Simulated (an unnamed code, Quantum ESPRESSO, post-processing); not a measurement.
# W chain with one Au atom in line: ballistic transmission, part 4 of 4

Wanted: the transmission near the Fermi level and the conductance of this junction: W chain with one Au atom in line.

Quantum ESPRESSO 7.5; plane-wave DFT, PBE, JTH PAW pseudopotentials; cross-check by the unnamed code with PAW datasets.

So far. Step 3 (Transmission with pwcond.x): At no point does T exceed the number of channels. That doesn't clear the run: at some energies its lead has fewer channels than the second code's. Step 5 (Transmission with pwcond.x, with ikind = 2): The message: “init_orbitals (1): Too big atomic spheres”. ikind = 2 asks for a second, right-hand lead, for which no boundary (bdr) or run was given; ikind = 1 fits one lead on both sides.

**6. Cross-check with the unnamed code**

As a check, the same structure is run in the unnamed code.

Level of this step: plane-wave DFT, PBE, unnamed-code PAW (unnamed code).

Input file input.yaml:

```yaml
crystal:
  lattice:
    - [7.5, 0.0, 0.0]
    - [0.0, 7.5, 0.0]
    - [0.0, 0.0, 34.0676]
  atoms:
    - { symbol: W, position: [0.5, 0.5, 0.0] }
    - { symbol: W, position: [0.5, 0.5, 0.0660451573] }
    - { symbol: W, position: [0.5, 0.5, 0.1320903146] }
    - { symbol: W, position: [0.5, 0.5, 0.1981354718] }
    - { symbol: W, position: [0.5, 0.5, 0.2641806291] }
    - { symbol: W, position: [0.5, 0.5, 0.3302257864] }
    - { symbol: W, position: [0.5, 0.5, 0.3962709437] }
    - { symbol: Au, position: [0.5, 0.5, 0.4669774214] }
    - { symbol: W, position: [0.5, 0.5, 0.5376838991] }
    - { symbol: W, position: [0.5, 0.5, 0.6037290563] }
    - { symbol: W, position: [0.5, 0.5, 0.6697742136] }
    - { symbol: W, position: [0.5, 0.5, 0.7358193709] }
    - { symbol: W, position: [0.5, 0.5, 0.8018645282] }
    - { symbol: W, position: [0.5, 0.5, 0.8679096854] }
    - { symbol: W, position: [0.5, 0.5, 0.9339548427] }
kpoints:
  mp_grid: { grid: [1, 1, 4] }
hamiltonian:
  xc: pbe
scf:
  occupations: { method: fermi_dirac, width: 0.1 }
  convergence: { dr2_threshold: 1.0e-08 }
output:
  transmission:
    leads: [[0, 1]]
    e_range: [-2.0, 2.0]
    de: 0.05
    kmesh: [1, 1]
    reduced_basis: true
  write_potential: true
  write_density: true
  volumetric_format: npy
```

Started as:

```sh
$ dft run input.yaml --threads 4 --pin off --max-ram 8192MiB --backend cpu --events-out ev --progress --plain --runs-dir out
```

Numbers of over 12 decimals in the logs are rounded to 6 here.

The program printed:

```text
Engine: dft, x86_64-unknown-linux-gnu
Pseudopotentials: kind: paw
Pseudopotential: W, paw, valence charge 14, recommended cutoff 420 eV (normal), W.paw
Pseudopotential: Au, paw, valence charge 19, recommended cutoff 420 eV (normal), Au.paw
Functional definition: PBE
  parameter kappa = 0.804
  parameter beta = 0.066725
  exchange = pbe_x(kappa = kappa, mu = beta*pi^2/3)
  correlation = pbe_c(beta = beta)
Crystal: 15 atoms, lattice volume = 1916.303 Å³
Basis set: ecut = 420 eV, 37529 PW (Γ)
Bands: 129, of which v1, the nominal top of the filled ones, is band 108 counted from 1 (107 counted from 0)
Symmetry: 16 space group operations
Space group: P4/mmm (ITA 123), of the structure as read, at distance tolerance 1.2e-4 Å
k-points: 3 of 4
Non-local potential: W, projectors of the file, l = 0: 3, l = 1: 2, l = 2: 2, l = 3: 1
Non-local potential: Au, projectors of the file, l = 0: 3, l = 1: 2, l = 2: 2, l = 3: 1
PAW form: soft (Blöchl's): semilocal exchange-correlation on the pseudo side does not see the compensation charge
PAW one-centre angular grid: W, 590 points (default); XC on 64 Gauss nodes
PAW one-centre angular grid: Au, 590 points (default); XC on 64 Gauss nodes
Initial density: superposition of atomic densities (neutral atoms: chi_scale 0, normalization atom), corrected by the library's trained network
Initial wavefunctions: pseudopotential atomic-orbital guess
Functional: x = pbe(κ = 0.804, μ = 0.219515), c = pbe(β = 0.066725)
SCF iter   1: F=—  HF=-158455.222134 eV  |F-HF|=—  |Δ(HF+E_count)|=         —  Δρ=7.91e-3  dr2=1.22e1  ethr=1.77e-3  ⟨swp⟩=7.7  Hψ=1467  notcnv=0
preconditioner: auto → LDOS  [metal: Δε(μ)=0.054 eV  Ē_g=2.819 eV  σ=0.100 eV  W_gap=0.13  n_scr=224 (ndim 8)  ℏωp=8.3 eV  f_vac=0.634  D(μ)=29.69/eV (n_scr^D=130)  β→1.0]
SCF iter   2: F=—  HF=-158455.623695 eV  |F-HF|=—  |Δ(HF+E_count)|=   4.02e-1  Δρ=3.75e-3  dr2=6.58e-1  ethr=1.77e-3  ⟨swp⟩=2.3  Hψ=655  notcnv=0
SCF iter   3: F=—  HF=-158455.549623 eV  |F-HF|=—  |Δ(HF+E_count)|=   7.41e-2  Δρ=1.55e-3  dr2=1.51e-1  ethr=3.06e-4  ⟨swp⟩=2.3  Hψ=595  notcnv=0
SCF iter   4: F=—  HF=-158455.535707 eV  |F-HF|=—  |Δ(HF+E_count)|=   1.39e-2  Δρ=4.33e-4  dr2=7.25e-3  ethr=7.03e-5  ⟨swp⟩=2.0  Hψ=611  notcnv=0
SCF iter   5: F=—  HF=-158455.535792 eV  |F-HF|=—  |Δ(HF+E_count)|=   8.56e-5  Δρ=1.10e-4  dr2=6.99e-4  ethr=3.37e-6  ⟨swp⟩=2.0  Hψ=534  notcnv=0
SCF iter   6: F=—  HF=-158455.536119 eV  |F-HF|=—  |Δ(HF+E_count)|=   3.26e-4  Δρ=6.72e-5  dr2=2.17e-4  ethr=3.25e-7  ⟨swp⟩=2.0  Hψ=524  notcnv=0
SCF iter   7: F=—  HF=-158455.536159 eV  |F-HF|=—  |Δ(HF+E_count)|=   4.02e-5  Δρ=1.73e-5  dr2=2.24e-5  ethr=1.01e-7  ⟨swp⟩=2.0  Hψ=517  notcnv=0
SCF iter   8: F=—  HF=-158455.536112 eV  |F-HF|=—  |Δ(HF+E_count)|=   4.66e-5  Δρ=7.79e-6  dr2=3.70e-6  ethr=1.04e-8  ⟨swp⟩=2.0  Hψ=473  notcnv=0
SCF iter   9: F=—  HF=-158455.534670 eV  |F-HF|=—  |Δ(HF+E_count)|=   1.44e-3  Δρ=1.67e-6  dr2=1.02e-7  ethr=1.72e-9  ⟨swp⟩=2.0  Hψ=554  notcnv=0
SCF iter  10: F=—  HF=-158455.534670 eV  |F-HF|=—  |Δ(HF+E_count)|=   1.29e-8  Δρ=8.61e-7  dr2=6.14e-8  ethr=4.65e-12  ⟨swp⟩=5.3  Hψ=1124  notcnv=0
SCF iter  11: F=-158455.534670 eV  HF=-158455.534670 eV  |F-HF|=5.27e-9  |Δ(HF+E_count)|=   3.29e-9  Δρ=3.50e-7  dr2=8.98e-9  ethr=4.65e-12  ⟨swp⟩=1.0  Hψ=962  notcnv=0
SCF 1 converged in 11 iterations: F = -158455.534670 eV  dr2 = 8.98e-9
  greatest PAW one-centre occupation: 1.000 electrons in one spin orbital (limit 2), on the Au atom at site 7 (counted from 0), in its partial waves of l = 0
transmission: 43 of 258 steps passed
transmission: 86 of 258 steps passed
[...]
transmission: 258 of 258 steps passed
WARN: The output density's exchange-correlation potential varies sharply where the density is thin. Do not read a vacuum level from v_tot or v_xc, or from such a field of the output density. On a cell that repeats whose density bears no net charge and no dipole along the vacuum's axis use v_es (v_loc + v_h of the components); under efield.dipole_correction with no amplitude use v_es + v_field, which holds any externa [...]
SCF converged after 11 iterations
Free energy (F): -158455.534670 eV
Harris-Foulkes:  -158455.534670 eV  (|F-HF|=5.27e-9)
Internal energy: -158454.556867 eV  (E = F + TS)
E sigma→0 (E₀):  -158455.045769 eV
Entropy (-TS):   -0.977802 eV (-65.187 meV/atom)
Fermi energy:    -1.221221 eV
--- Per-component energies (eV) ---
  E_band       = -6264.759170
  E_kinetic    = 6863.423362
  E_local      = -47162.211459  (includes V_loc(G=0)·N_el)
  E_nonlocal   = 168.673864
  E_hartree    = 19759.644731
  E_xc         = -3893.046160
  E_vxc        = -3521.718919  (∫ρ·V_xc dr)
  E_paw        = -129601.747134  (= ΣΔE_a)
  E_vpaw       = -2132.219030  (= ΣTr[D̂ρ^β])
  E_aug_tail   = 0.000513  (compensation charges beyond the density's cutoff)
  E_ewald      = -4589.294584
  E_smearing   = -0.977802  (= −TS)
  E_closure    = -0.000000  (closes the sum)
  Σ components = -158455.534670   (vs F -158455.534670, Δ=0.00e0)
--- Band table (eV) ---
  k-point 0: bands = [... 104 lower, -1.3207, -1.3207, -1.2737, -1.2531, -1.1363, -1.0234, -1.0047, -0.9772, ... 17 higher]
  k-point 1: bands = [... 104 lower, -1.4630, -1.4486, -1.2642, -1.2434, -1.2052, -1.0325, -1.0141, -0.8331, ... 17 higher]
  k-point 2: bands = [... 104 lower, -1.4566, -1.3880, -1.2708, -1.2548, -1.2337, -1.0418, -1.0236, -1.0045, ... 17 higher]
--- Transmission ---
  basis      : 497 plane waves across, 43 finite elements along
  points     : 1, standing for a mesh of 1 x 1
  energies   : 81 from -2.000000 to 2.000000 eV about the Fermi level, 0.050000 eV apart; the leads are filled to 0.000000 eV, and channels, transmission and decay are at 0.000000 eV
  crystal 0  : W1, at the sites [0, 1], period 2.2500 Å, over 31.50 Å; its Hamiltonian steps by up to 19.5 meV
    offset         : up to 0.0000 Å between an atom of the period and one for which it stands
    channels       : 6.000000e0 a spin
    conductance    : none, the energies end too early or step too widely for 300 K: set another output.transmission.e_range or a lower de, or, where they end at an eighth of basis.ecutwfc, a higher one
  junction   : crystal 0 to crystal 0, -0.43 to 31.39 Å
    transmission   : 1.983396e0 a spin
    error estimate : 7.422618e-5 a spin from the reduction of the transverse basis, at the most 7.956954e-4 at 1.850000 eV
    conductance    : none, the energies end too early or step too widely for 300 K: set another output.transmission.e_range or a lower de, or, where they end at an eighth of basis.ecutwfc, a higher one
```

Wall time 57 s (4 threads of AMD EPYC 7B13 (Zen 3), shared host); peak memory 3.6 GiB.

Read from the output:

- free energy: -158455.5347 eV
- energy at zero smearing: -158455.0458 eV
- smearing term TS: 0.9778 eV
- Fermi energy: -1.221 eV
- symmetry operations: 16
- transmission at the Fermi level, one spin: 1.983
- step of the lead's Hamiltonian over a period: 19.5 meV

Per spin. Transmission against energy, zero at the Fermi level:

energy (eV), transmission and a bar from the least value:
```
    -2.00       1.33 
    -1.90       1.39 #
    -1.80       1.46 ##
    -1.70       1.53 ####
    -1.55       1.62 #####
    -1.45       1.68 ######
    -1.35       1.72 #######
    -1.25       1.74 ########
    -1.15       1.76 ########
    -1.05       1.76 ########
    -0.90       1.76 ########
    -0.80       1.77 ########
    -0.70       1.78 ########
    -0.60       1.80 #########
    -0.50       1.83 #########
    -0.40       1.86 ##########
    -0.25       1.91 ###########
    -0.15       1.95 ###########
    -0.05       1.97 ############
     0.00       1.98 ############
     0.05       1.99 ############
     0.15       1.99 ############
     0.25       1.99 ############
     0.40       1.97 ############
     0.50       1.96 ############
     0.60       1.94 ###########
     0.70       1.93 ###########
     0.80       1.93 ###########
     0.90       1.93 ###########
     1.05       1.96 ############
     1.15       2.00 #############
     1.25       2.06 ##############
     1.35       2.12 ###############
     1.45       2.19 ################
     1.55       2.25 #################
     1.70       2.33 ###################
     1.80       2.39 ####################
     1.90       2.60 ########################
     2.00       2.93 ##############################
```

Per spin. Table of open channels by energy, zero at the Fermi level:

energy (eV), open channels and a bar from the least value:
```
    -2.00       4.00 
    -1.85       4.00 
    -1.70       4.00 
    -1.60       4.00 
    -1.45       4.00 
    -1.30       4.00 
    -1.15       4.00 
    -1.05       4.00 
    -0.90       4.00 
    -0.75       6.00 ##############################
    -0.60       6.00 ##############################
    -0.50       6.00 ##############################
    -0.35       6.00 ##############################
    -0.20       6.00 ##############################
    -0.05       6.00 ##############################
     0.00       6.00 ##############################
     0.05       6.00 ##############################
     0.20       6.00 ##############################
     0.35       6.00 ##############################
     0.50       6.00 ##############################
     0.60       6.00 ##############################
     0.75       6.00 ##############################
     0.90       6.00 ##############################
     1.05       6.00 ##############################
     1.15       6.00 ##############################
     1.30       6.00 ##############################
     1.45       6.00 ##############################
     1.60       6.00 ##############################
     1.70       6.00 ##############################
     1.85       6.00 ##############################
     2.00       4.00
```

The unnamed code finds T = 1.98 against pwcond's 2.02.

**7. All levels side by side**

All levels:

```csv
step,T at the Fermi level (per spin),conductance (G0),r.m.s. T(E) from the first,CPU time of the step (s),peak memory (GiB)
unnamed code,1.983,-,0,209.6,3.626
pwcond,2.019,2.019,0.1237,-,-
"pwcond, changed setting",2.013,2.013,0.1516,-,-
```

Per spin. The transmission by energy, zero at the Fermi level:

```csv
energy (eV),unnamed code,pwcond,"pwcond, changed setting"
-2.00,1.33,1.34,1.35
-1.90,1.39,1.40,1.40
-1.70,1.53,1.51,1.51
-1.60,1.59,1.56,1.57
-1.40,1.70,1.66,1.67
-1.30,1.73,1.71,1.72
-1.20,1.75,1.76,1.77
-1.00,1.76,1.86,1.86
-0.90,1.76,1.90,1.90
-0.80,1.77,1.85,1.88
-0.60,1.80,1.52,1.60
-0.50,1.83,1.82,1.83
-0.30,1.89,1.94,1.93
-0.20,1.93,1.99,2.00
-0.10,1.96,2.02,2.02
0.00,1.98,2.02,2.01
0.10,1.99,2.00,1.99
0.20,1.99,1.98,1.97
0.30,1.98,1.96,1.95
0.50,1.96,1.93,1.92
0.60,1.94,1.92,1.91
0.80,1.93,1.92,1.91
0.90,1.93,1.93,1.92
1.00,1.95,1.94,1.94
1.20,2.03,1.67,1.43
1.30,2.09,2.07,2.06
1.40,2.15,2.11,2.10
1.60,2.28,2.23,2.22
1.70,2.33,2.31,2.31
1.90,2.60,2.53,2.53
2.00,2.93,2.74,2.74
```

**8. By hand**

G = 2.02 × 77.48 µS = 156 µS a cell, a resistance of 6.39 kΩ.

**9. Summary of results**

```yaml
conductance_from_t_at_the_fermi_level_a_cell: 2.02 G₀
lead_channels_per_spin: 6.00
the_same_conductance_by_dft: 1.98 G₀
```

**Reading.** The junction conducts 2.02 G₀ a cell at the Fermi level (PBE, JTH PAW). At the Fermi level the junction passes 34 % of what the leads offer. At the Fermi level pwcond and the unnamed code differ by 1.8 %, a close match. Over -2 to 2 eV, T lies between 1.3 and 2.7 per spin. pwcond's lead, cut out of the junction cell, has fewer channels than the unnamed code's near 0.4 and 1.2 eV, so its T is in doubt there. The geometry is as built, not relaxed, and the leads are short. The chain ran without spin polarisation; chains of d metals can be magnetic. Spin-orbit coupling is left out; depending on the atoms that carry the levels of interest, it can split and shift them by tenths of an eV to an eV or more.

[Logs are printed without paths, hosts, clocks, repeated set-up lines and the standing remarks that a program may print on its own settings, such as how far it seeks lower states.]

[Hosts, paths, dates, database ids (printed as entryN), source tags and the programs' standing remarks are cut or masked in the printed files.]

[Maps of the electrostatic potential energy from the unnamed code leave out the sawtooth potential of an applied field or a dipole correction, so their vacuum need not be flat; planar profiles and work functions include it.]
